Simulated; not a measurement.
# Simulated STM of Fe(110)-(2x2)-Mn surface alloy

What would an STM show on Fe(110)-(2x2)-Mn surface alloy at several biases?

Calculated with an electronic-structure code; plane-wave DFT, PBE, built-in PAW, in the first sound run; inputs show where later runs differ.

Report form: the programs' logs are mostly left out.

## 1. The structure

The cell holds 16 atoms: 15 Fe and 1 Mn. Cell: a = 4.971 Å, b = 4.971 Å, c = 23.500 Å, α = 90.0°, β = 90.0°, γ = 70.5°. Vacuum lies along c.

As a file:

```cif
data_structure
_symmetry_space_group_name_H-M 'P 1'
_symmetry_Int_Tables_number 1
_cell_length_a 4.9710
_cell_length_b 4.9710
_cell_length_c 23.5002
_cell_angle_alpha 90.000
_cell_angle_beta 90.000
_cell_angle_gamma 70.529
_cell_volume 547.49
loop_
_atom_site_label
_atom_site_type_symbol
_atom_site_fract_x
_atom_site_fract_y
_atom_site_fract_z
_atom_site_occupancy
Fe1 Fe 0.00000 0.00000 0.36170 1
Fe2 Fe 0.00000 0.50000 0.36170 1
Fe3 Fe 0.50000 0.00000 0.36170 1
Fe4 Fe 0.50000 0.50000 0.36170 1
Fe5 Fe 0.25000 0.25000 0.44806 1
Fe6 Fe 0.25000 0.75000 0.44806 1
Fe7 Fe 0.75000 0.25000 0.44806 1
Fe8 Fe 0.75000 0.75000 0.44806 1
Fe9 Fe 0.00000 0.00000 0.53441 1
Fe10 Fe 0.00000 0.50000 0.53441 1
Fe11 Fe 0.50000 0.00000 0.53441 1
Fe12 Fe 0.50000 0.50000 0.53441 1
Fe13 Fe 0.25000 0.25000 0.62077 1
Fe14 Fe 0.25000 0.75000 0.62077 1
Fe15 Fe 0.75000 0.25000 0.62077 1
Mn16 Mn 0.75000 0.75000 0.63830 1
```

## 2. Relaxing the slab

The structure is relaxed first, because levels and dipoles at a surface follow the positions of the outer atoms.

Input file input.yaml:

```yaml
crystal:
  lattice:
    - [4.9709858177, 0.0, 0.0]
    - [1.6569952726, 4.6866903745, 0.0]
    - [0.0, 0.0, 23.500189386]
  atoms:
    - { symbol: Fe, position: [0.0, 0.0, 0.3616992127], spin: 2.5 }
    - { symbol: Fe, position: [0.0, 0.5, 0.3616992127], spin: 2.5 }
    - { symbol: Fe, position: [0.5, 0.0, 0.3616992127], spin: 2.5 }
    - { symbol: Fe, position: [0.5, 0.5, 0.3616992127], spin: 2.5 }
    - { symbol: Fe, position: [0.25, 0.25, 0.448055813], spin: 2.5 }
    - { symbol: Fe, position: [0.25, 0.75, 0.448055813], spin: 2.5 }
    - { symbol: Fe, position: [0.75, 0.25, 0.448055813], spin: 2.5 }
    - { symbol: Fe, position: [0.75, 0.75, 0.448055813], spin: 2.5 }
    - { symbol: Fe, position: [0.0, 0.0, 0.5344124134], spin: 2.5 }
    - { symbol: Fe, position: [0.0, 0.5, 0.5344124134], spin: 2.5 }
    - { symbol: Fe, position: [0.5, 0.0, 0.5344124134], spin: 2.5 }
    - { symbol: Fe, position: [0.5, 0.5, 0.5344124134], spin: 2.5 }
    - { symbol: Fe, position: [0.25, 0.25, 0.6207690137], spin: 2.5 }
    - { symbol: Fe, position: [0.25, 0.75, 0.6207690137], spin: 2.5 }
    - { symbol: Fe, position: [0.75, 0.25, 0.6207690137], spin: 2.5 }
    - { symbol: Mn, position: [0.75, 0.75, 0.6383007873], spin: 3.5 }
magnetization:
  spin_polarized: true
kpoints:
  mp_grid: { grid: [6, 6, 1] }
hamiltonian:
  xc: pbe
scf:
  occupations: { method: fermi_dirac, width: 0.1 }
  convergence: { dr2_threshold: 1.0e-08 }
efield:
  axis: 3
  dipole_correction: true
  ramp_position: 0.97
  ramp_width: 0.06
relax:
  f_tol: 0.015
  max_steps: 90
  constraints: [{ sites: [0, 1, 2, 3, 4, 5, 6, 7] }]
output:
  write_potential: true
  write_density: true
  volumetric_format: npy
```

Command:

```sh
> dft run input.yaml --threads 4 --pin off --max-ram 12288MiB --backend cpu --events-out ev --progress --plain --runs-dir out
```

Wall time 14 min (4 threads of Arm Neoverse V1, shared host); peak memory 3.7 GiB.

Relaxation path:

```csv
step,energy less that of the first step (eV),largest force component (eV/Å)
1,0.0000,0.7600
2,-0.2174,0.4965
3,-0.2945,0.1116
4,-0.3030,0.1049
5,-0.3094,0.1109
6,-0.3143,0.0131
```

Forces are held to the 4 operations that the run works with; a distortion that breaks them can't arise in this run.

The atoms that moved most (Å):

```csv
atom,dx,dy,dz,length
Mn16,0.000,0.000,-0.510,0.510
Fe14,0.000,0.000,-0.110,0.110
Fe15,0.000,0.000,-0.110,0.110
Fe13,0.000,0.000,-0.090,0.090
Fe10,0.014,-0.020,-0.028,0.038
Fe11,-0.014,0.020,-0.028,0.038
Fe12,0.011,0.008,-0.021,0.025
Fe9,-0.011,-0.008,-0.021,0.025
```

Numbers from this step:

- energy at zero smearing: -71098.8252 eV
- total moment: -33.31 μB
- work function, upper face: 4.702 eV
- work function, lower face: 4.752 eV
- dipole along the normal: 0.006431 e·Å
- step between the vacuum levels: -0.04997 eV

Site moment by atom:

| atom | site moment (μB) |
| --- | --- |
| Fe1 | -2.65 |
| Fe2 | -2.66 |
| Fe3 | -2.66 |
| Fe4 | -2.65 |
| Fe5 | -2.42 |
| Fe6 | -2.39 |
| Fe7 | -2.39 |
| Fe8 | -2.43 |
| Fe9 | -2.29 |
| Fe10 | -2.22 |
| Fe11 | -2.22 |
| Fe12 | -2.29 |
| Fe13 | -2.56 |
| Fe14 | -2.44 |
| Fe15 | -2.44 |
| Mn16 | 3.17 |

The relaxation took 6 steps and lowered the energy by 0.31 eV; the largest force on the free atoms ends at 0.013 eV/Å.

The work function of the upper face is 4.70 eV.

## 3. Images and spectra

This step: plane-wave DFT, PBE, built-in PAW; Tersoff-Hamann images.

In the Tersoff-Hamann model the current follows the density of the states between the Fermi level and the bias, at the tip's place. That density is a faint tail, so the mesh is dense, empty bands are added and converged tightly, and narrow windows give the spectrum.

Input file input.yaml:

```yaml
crystal:
  lattice:
    - [4.9709858177, 0.0, 0.0]
    - [1.6569952726, 4.6866903745, 0.0]
    - [0.0, 0.0, 23.500189386]
  atoms:
    - { symbol: Fe, position: [0.0, 0.0, 0.3616992127], spin: 2.5 }
    - { symbol: Fe, position: [0.0, 0.5, 0.3616992127], spin: 2.5 }
    - { symbol: Fe, position: [0.5, 0.0, 0.3616992127], spin: 2.5 }
    - { symbol: Fe, position: [0.5, 0.5, 0.3616992127], spin: 2.5 }
    - { symbol: Fe, position: [0.25, 0.25, 0.448055813], spin: 2.5 }
    - { symbol: Fe, position: [0.25, 0.75, 0.448055813], spin: 2.5 }
    - { symbol: Fe, position: [0.75, 0.25, 0.448055813], spin: 2.5 }
    - { symbol: Fe, position: [0.75, 0.75, 0.448055813], spin: 2.5 }
    - { symbol: Fe, position: [-0.0016271132, -0.0016271132, 0.5335257711], spin: 2.5 }
    - { symbol: Fe, position: [0.0043229374, 0.4956770626, 0.533212537], spin: 2.5 }
    - { symbol: Fe, position: [0.4956770626, 0.0043229374, 0.533212537], spin: 2.5 }
    - { symbol: Fe, position: [0.5016271132, 0.5016271132, 0.5335257711], spin: 2.5 }
    - { symbol: Fe, position: [0.25, 0.25, 0.6169264415], spin: 2.5 }
    - { symbol: Fe, position: [0.25, 0.75, 0.6160886017], spin: 2.5 }
    - { symbol: Fe, position: [0.75, 0.25, 0.6160886017], spin: 2.5 }
    - { symbol: Mn, position: [0.75, 0.75, 0.616593012], spin: 3.5 }
magnetization:
  spin_polarized: true
kpoints:
  mp_grid: { grid: [14, 14, 1] }
hamiltonian:
  xc: pbe
scf:
  occupations: { method: fermi_dirac, width: 0.05 }
  convergence: { dr2_threshold: 1.0e-09 }
  n_extra_bands: 31
efield:
  axis: 3
  dipole_correction: true
  ramp_position: 0.97
  ramp_width: 0.06
output:
  band_densities:
    - { e_range: [-0.1, 0] }
    - { e_range: [-0.5, 0] }
    - { e_range: [-1.0, 0] }
    - { e_range: [0, 0.1] }
    - { e_range: [0, 0.5] }
    - { e_range: [0, 1.0] }
    - { e_range: [-2.0, -1.8] }
    - { e_range: [-1.8, -1.6] }
    - { e_range: [-1.6, -1.4] }
    - { e_range: [-1.4, -1.2] }
    - { e_range: [-1.2, -1.0] }
    - { e_range: [-1.0, -0.8] }
    - { e_range: [-0.8, -0.6] }
    - { e_range: [-0.6, -0.4] }
    - { e_range: [-0.4, -0.2] }
    - { e_range: [-0.2, 0.0] }
    - { e_range: [0.0, 0.2] }
    - { e_range: [0.2, 0.4] }
    - { e_range: [0.4, 0.6] }
    - { e_range: [0.6, 0.8] }
    - { e_range: [0.8, 1.0] }
    - { e_range: [1.0, 1.2] }
    - { e_range: [1.2, 1.4] }
    - { e_range: [1.4, 1.6] }
    - { e_range: [1.6, 1.8] }
    - { e_range: [1.8, 2.0] }
  band_residual_tolerance: 0.0001
  dos: { projected: true, e_range: [-5, 4] }
  write_potential: true
  write_density: true
  volumetric_format: npy
```

The job ended after 31 min (4 threads; peak memory 9.4 GiB).

Numbers from this step:

```yaml
energy_at_zero_smearing: -71098.8340 eV
total_moment: -33.66 μB
work_function_upper_face: 4.691 eV
dipole_along_the_normal: 0.007876 e·Å
decay_constant_at_minus_0p1_v: 1.107 Å⁻¹
decay_constant_at_minus_0p5_v: 1.146 Å⁻¹
decay_constant_at_minus_1_v: 1.174 Å⁻¹
decay_constant_at_plus_0p1_v: 1.101 Å⁻¹
decay_constant_at_plus_0p5_v: 1.092 Å⁻¹
decay_constant_at_plus_1_v: 1.072 Å⁻¹
step_between_the_vacuum_levels: -0.06119 eV
```

Tip height over the top atom over a1 and a2. Constant current at the density 9.174e-06 e/Å^3, sample bias +0.1 V.

Values in Å, 12 rows by 16 columns, each cell a mean:
```
3.976 3.974 3.976 3.981 3.988 3.996 4.005 4.014 4.024 4.029 4.030 4.026 4.017 4.006 3.994 3.984
3.983 3.976 3.972 3.972 3.976 3.984 3.994 4.005 4.019 4.028 4.035 4.036 4.031 4.022 4.010 3.996
3.999 3.986 3.976 3.970 3.969 3.972 3.980 3.990 4.005 4.018 4.030 4.037 4.039 4.035 4.027 4.014
4.012 3.998 3.987 3.978 3.972 3.970 3.973 3.980 3.992 4.005 4.018 4.030 4.036 4.038 4.034 4.025
4.021 4.012 4.002 3.992 3.984 3.978 3.974 3.974 3.979 3.988 3.999 4.012 4.022 4.030 4.032 4.029
4.023 4.018 4.011 4.003 3.996 3.989 3.982 3.977 3.975 3.978 3.985 3.995 4.007 4.017 4.023 4.025
4.018 4.018 4.016 4.012 4.007 4.001 3.995 3.987 3.979 3.974 3.974 3.979 3.987 3.997 4.007 4.014
4.011 4.015 4.016 4.015 4.012 4.009 4.003 3.996 3.986 3.978 3.972 3.971 3.975 3.984 3.994 4.004
4.001 4.008 4.012 4.014 4.014 4.013 4.011 4.006 3.997 3.987 3.978 3.971 3.969 3.973 3.980 3.991
3.992 4.000 4.007 4.011 4.013 4.015 4.015 4.012 4.006 3.997 3.987 3.977 3.971 3.970 3.974 3.982
3.982 3.990 3.998 4.004 4.010 4.014 4.017 4.018 4.016 4.011 4.002 3.993 3.983 3.976 3.973 3.975
3.976 3.981 3.988 3.995 4.002 4.008 4.014 4.019 4.022 4.021 4.016 4.008 3.997 3.987 3.979 3.975
```
Columns: a1 from 0 to 0.944; rows upwards: a2 from 0 to 0.944.

Tip height over the top atom over a1 and a2. Constant current at the density 2.345e-04 e/Å^3, sample bias -0.1 V, tip polarisation 0.4 along the up spin.

Ten even steps from '_' (2.40 Å) to '@' (2.68 Å):
```
........::::::--==++**######**==--::
::..........::--==**##%%%%%%##**==--
--..________..::==**##%%@@@@@@%%**==
==::..________::--++##%%@@@@@@@@##**
++--::________..::==**##@@@@@@@@%%##
**==::..________..--==**%%@@@@@@%%##
**==--::..........::--==**##%%%%%%##
++==--::::::........::--==**######**
++==----::::::::::....::--==++****++
==----::::::::::::::......::--======
----::::::::::::::::....__..::::----
--::::....::::::::::....______..::::
::::::......::::::::::..________..::
::::::::......::::::::..________..::
::::::::::....::::--::::..______....
::::::::::::::::--------::::..__....
::::::::::::::----========--::......
..::::::::::----==++++****++==--::..
```
Columns: a1 from 0 to 0.944; rows upwards: a2 from 0 to 0.944.

Tip height over the top atom over a1 and a2. Constant current at the density 8.671e-06 e/Å^3, sample bias -0.1 V.

Values in Å, 12 rows by 16 columns, each cell a mean:
```
3.993 3.988 3.985 3.985 3.987 3.991 3.998 4.007 4.017 4.025 4.030 4.031 4.027 4.021 4.012 4.003
4.002 3.993 3.988 3.985 3.986 3.991 3.998 4.007 4.020 4.030 4.037 4.040 4.039 4.033 4.024 4.013
4.012 4.000 3.992 3.987 3.986 3.987 3.994 4.003 4.016 4.027 4.037 4.044 4.046 4.043 4.035 4.025
4.017 4.005 3.996 3.989 3.986 3.986 3.990 3.997 4.008 4.020 4.030 4.039 4.044 4.043 4.038 4.029
4.016 4.006 3.998 3.991 3.987 3.985 3.986 3.990 3.997 4.006 4.016 4.025 4.031 4.034 4.032 4.026
4.011 4.003 3.996 3.990 3.987 3.985 3.985 3.986 3.990 3.996 4.003 4.011 4.017 4.021 4.021 4.018
4.001 3.996 3.990 3.986 3.984 3.983 3.984 3.985 3.986 3.988 3.991 3.996 4.000 4.004 4.006 4.005
3.993 3.989 3.985 3.982 3.981 3.981 3.982 3.984 3.984 3.985 3.986 3.988 3.990 3.993 3.995 3.995
3.987 3.985 3.982 3.979 3.978 3.979 3.982 3.984 3.986 3.987 3.986 3.986 3.986 3.986 3.987 3.987
3.984 3.984 3.982 3.980 3.979 3.981 3.984 3.988 3.991 3.991 3.991 3.989 3.987 3.986 3.985 3.985
3.985 3.984 3.983 3.983 3.983 3.986 3.989 3.994 4.000 4.002 4.003 4.001 3.997 3.993 3.989 3.986
3.987 3.985 3.984 3.984 3.986 3.990 3.995 4.002 4.008 4.013 4.015 4.014 4.010 4.004 3.997 3.991
```
Columns: a1 from 0 to 0.944; rows upwards: a2 from 0 to 0.944.

Tip height over the top atom over a1 and a2. Constant current at the density 9.103e-04 e/Å^3, sample bias -0.5 V, tip polarisation 0.4 along the up spin.

Ten even steps from '0' (2.40 Å) to '9' (2.62 Å):
```
333443344567765433
222222334577887643
311111123578998764
321000013468999875
431000012357899986
532111111346789987
543322222234678877
544334433333456776
544445554332334555
444455555432123344
444445565532111234
444445555542100133
454444555542100123
555544445432100124
555554444433100124
556554444443211123
455555444444332123
345554444555543323
```
Columns: a1 from 0 to 0.944; rows upwards: a2 from 0 to 0.944.

Density over a1 and a2. Constant height 4 Å over the top atom, sample bias +0.5 V.

Values in units of 1e-5 e/Å³, 12 rows by 16 columns, each cell a mean:
```
3.9 4.1 4.2 4.2 4.3 4.2 4.1 4.0 3.8 3.7 3.6 3.5 3.5 3.6 3.6 3.8
3.8 3.9 4.0 4.1 4.1 4.1 4.0 3.9 3.7 3.6 3.5 3.4 3.4 3.4 3.5 3.6
3.7 3.8 4.0 4.0 4.1 4.0 4.0 3.8 3.7 3.5 3.4 3.3 3.3 3.3 3.4 3.5
3.7 3.9 4.0 4.1 4.1 4.1 4.0 3.9 3.7 3.6 3.4 3.4 3.3 3.4 3.4 3.6
3.8 4.0 4.1 4.2 4.2 4.2 4.1 4.0 3.9 3.7 3.6 3.5 3.5 3.5 3.6 3.7
4.0 4.1 4.2 4.3 4.4 4.4 4.3 4.2 4.0 3.9 3.8 3.7 3.6 3.7 3.7 3.8
4.2 4.3 4.4 4.5 4.5 4.5 4.5 4.4 4.2 4.1 4.0 3.9 3.9 3.9 3.9 4.0
4.3 4.4 4.5 4.6 4.6 4.6 4.6 4.5 4.4 4.2 4.1 4.0 4.0 4.0 4.1 4.2
4.4 4.5 4.6 4.7 4.7 4.7 4.6 4.5 4.4 4.3 4.2 4.1 4.1 4.1 4.2 4.3
4.4 4.5 4.6 4.7 4.7 4.6 4.6 4.5 4.3 4.2 4.1 4.1 4.0 4.1 4.2 4.3
4.3 4.4 4.5 4.6 4.6 4.5 4.4 4.3 4.2 4.1 4.0 3.9 3.9 3.9 4.0 4.1
4.1 4.3 4.4 4.4 4.4 4.4 4.3 4.2 4.0 3.9 3.8 3.7 3.7 3.8 3.9 4.0
```
Columns: a1 from 0 to 0.944; rows upwards: a2 from 0 to 0.944.

Local density of states 4 A over the top atom against energy, zero at the Fermi level; values in e/(Å³ eV):

| energy (eV) | mean over the cell | over Mn (atom 16) | over Fe (atom 13) |
| --- | --- | --- | --- |
| -1.90 | 9.9e-6 | 1.1e-5 | 8.9e-6 |
| -1.70 | 1.5e-5 | 1.2e-5 | 1.4e-5 |
| -1.50 | 1.8e-5 | 1.4e-5 | 2.1e-5 |
| -1.30 | 2.4e-5 | 2.5e-5 | 2.2e-5 |
| -1.10 | 3.1e-5 | 4.4e-5 | 2.6e-5 |
| -0.90 | 3.0e-5 | 3.8e-5 | 2.5e-5 |
| -0.70 | 4.9e-5 | 6.9e-5 | 3.8e-5 |
| -0.50 | 5.6e-5 | 5.9e-5 | 5.5e-5 |
| -0.30 | 6.4e-5 | 6.5e-5 | 6.6e-5 |
| -0.10 | 6.5e-5 | 7.1e-5 | 6.4e-5 |
| -0.05 | 8.7e-5 | 9.7e-5 | 8.2e-5 |
| 0.05 | 9.2e-5 | 1.0e-4 | 9.5e-5 |
| 0.10 | 9.5e-5 | 8.8e-5 | 1.0e-4 |
| 0.30 | 6.4e-5 | 4.6e-5 | 7.5e-5 |
| 0.50 | 8.6e-5 | 5.7e-5 | 1.1e-4 |
| 0.70 | 1.1e-4 | 8.8e-5 | 1.0e-4 |
| 0.90 | 7.0e-5 | 5.3e-5 | 7.0e-5 |
| 1.10 | 8.0e-5 | 9.4e-5 | 7.2e-5 |
| 1.30 | 1.3e-4 | 1.4e-4 | 1.3e-4 |
| 1.50 | 1.4e-4 | 1.5e-4 | 1.4e-4 |
| 1.70 | 1.3e-4 | 1.6e-4 | 1.1e-4 |
| 1.90 | 1.8e-4 | 2.1e-4 | 1.7e-4 |

Spin polarisation of the vacuum states at 4 A against energy, zero at the Fermi level:

```csv
energy (eV),mean over the cell,over Mn (atom 16),over Fe (atom 13)
-1.90,-0.514,-0.197,-0.890
-1.70,-0.681,-0.469,-0.905
-1.50,-0.712,-0.546,-0.771
-1.30,-0.336,0.159,-0.557
-1.10,0.174,0.653,-0.121
-0.90,0.275,0.623,-0.0143
-0.70,0.479,0.718,0.272
-0.50,-0.0645,0.283,-0.224
-0.30,-0.0649,0.164,-0.100
-0.10,0.131,0.481,0.0822
-0.05,0.256,0.580,0.133
0.05,0.467,0.692,0.406
0.10,0.218,0.554,0.117
0.30,0.00499,0.182,0.0226
0.50,0.394,0.300,0.462
0.70,0.483,0.270,0.534
0.90,0.0263,-0.407,0.207
1.10,0.0709,-0.376,0.247
1.30,-0.0877,-0.513,0.0991
1.50,-0.220,-0.503,-0.0348
1.70,-0.250,-0.450,-0.156
1.90,-0.323,-0.383,-0.293
```

States from -0.1 to 0 eV. Planar mean of the window's density against height over the top atom:

| height over the top atom (Å) | planar mean of the window's density (e/Å³) |
| --- | --- |
| 1.50 | 0.00147 |
| 1.75 | 9.5e-4 |
| 2.00 | 5.9e-4 |
| 2.25 | 3.6e-4 |
| 2.50 | 2.2e-4 |
| 2.75 | 1.3e-4 |
| 3.00 | 7.6e-5 |
| 3.25 | 4.5e-5 |
| 3.50 | 2.6e-5 |
| 3.75 | 1.5e-5 |
| 4.00 | 8.7e-6 |
| 4.25 | 5.0e-6 |
| 4.50 | 2.8e-6 |
| 4.75 | 1.6e-6 |
| 5.00 | 9.1e-7 |
| 5.25 | 5.1e-7 |
| 5.50 | 2.9e-7 |
| 5.75 | 1.6e-7 |
| 6.00 | 9.2e-8 |
| 6.25 | 5.2e-8 |
| 6.50 | 2.9e-8 |
| 6.75 | 1.6e-8 |
| 7.00 | 9.1e-9 |
| 7.25 | 5.0e-9 |

Projected DOS per atom over height of the atomic layer and energy from the Fermi level. Layers: Fe4 Fe4 Fe4 MnFe3 from below.

Ten even steps from '_' (0.16 states/eV) to '@' (3.61 states/eV), each cell a mean:
```
________
________
________
......__
==++==::
========
--::--==
::....==
..__..--
::....::
++==----
++**++==
%%@@%%**
++==++==
--::::--
++----++
==----++
======++
....::--
::::::--
__..::..
____..__
```
Columns: height of the atomic layer (Å) from 8.5 to 14.5; rows upwards: energy from the Fermi level (eV) from -4.97 to 3.78.

Site moment by atom:

| atom | site moment (μB) |
| --- | --- |
| Fe1 | -2.67 |
| Fe2 | -2.68 |
| Fe3 | -2.68 |
| Fe4 | -2.67 |
| Fe5 | -2.44 |
| Fe6 | -2.43 |
| Fe7 | -2.43 |
| Fe8 | -2.47 |
| Fe9 | -2.32 |
| Fe10 | -2.25 |
| Fe11 | -2.25 |
| Fe12 | -2.32 |
| Fe13 | -2.56 |
| Fe14 | -2.45 |
| Fe15 | -2.45 |
| Mn16 | 3.19 |

Spin density in the ca plane at fractional y = 0.750, with atoms of Fe and Mn within 0.2 Å of it.

Ten even steps from '0' (-5.0 e/Å³) to '9' (4.6 e/Å³), each cell a mean:
```
55555555555555555555555555555555555555555555
55555555554445555555556655555555555555555555
55555555553024555555579865555555555555555555
55555555553124555555579855555555555555555555
55555555554445555555556655555555555555555555
55555555555555555555555555555555555555555555
55555555555555555555555555555555555555555555
55555555555445555555554455555555555555555555
55555555554234555555542345555555555555555555
55555555553014555555430245555555555555555555
55555555554234555555542345555555555555555555
55555555555455555555554555555555555555555555
55555555555555555555555555555555555555555555
```
Columns run along c (16.0 Å, from fractional 0.28 to 0.96 of the cell), rows up along a (5.0 Å). Atoms in or near the plane, at fractional coordinates: Fe at (0.45, 0.25), Fe at (0.45, 0.75), Fe at (0.62, 0.25), Mn at (0.62, 0.75).

Band density in the ca plane at fractional y = 0.750, with atoms of Fe and Mn within 0.2 Å of it.

Ten steps, logarithmic in the rise over the least value, from '0' (0.00 Å⁻³) to '9' (0.13 Å⁻³), each cell a mean:
```
11234432112321112221123332210000000000000000
11234432224653111221246543210000000000000000
11234332236985211111379853210000000000000000
11234332236985211111379853210000000000000000
11234432224663111221246543210000000000000000
11234432112331112221123332210000000000000000
11234432112221112221122222110000000000000000
11234432223542111111234422110000000000000000
12234332235874211111368742110000000000000000
12234332236985211011379852110000000000000000
12234332235874211111368742110000000000000000
11234432223542111111234322110000000000000000
11234432111221112221122222110000000000000000
```
Columns run along c (16.0 Å, from fractional 0.28 to 0.96 of the cell), rows up along a (5.0 Å). Atoms in or near the plane, at fractional coordinates: Fe at (0.45, 0.25), Fe at (0.45, 0.75), Fe at (0.62, 0.25), Mn at (0.62, 0.75).

(Part 1 of 2 ends here.)

[Logs are printed without paths, hosts, clocks, repeated set-up lines and the standing remarks that a program may print on its own settings, such as how far it seeks lower states.]

[Hosts, paths, dates, database ids (printed as entryN), source tags and the programs' standing remarks are cut or masked in the printed files.]
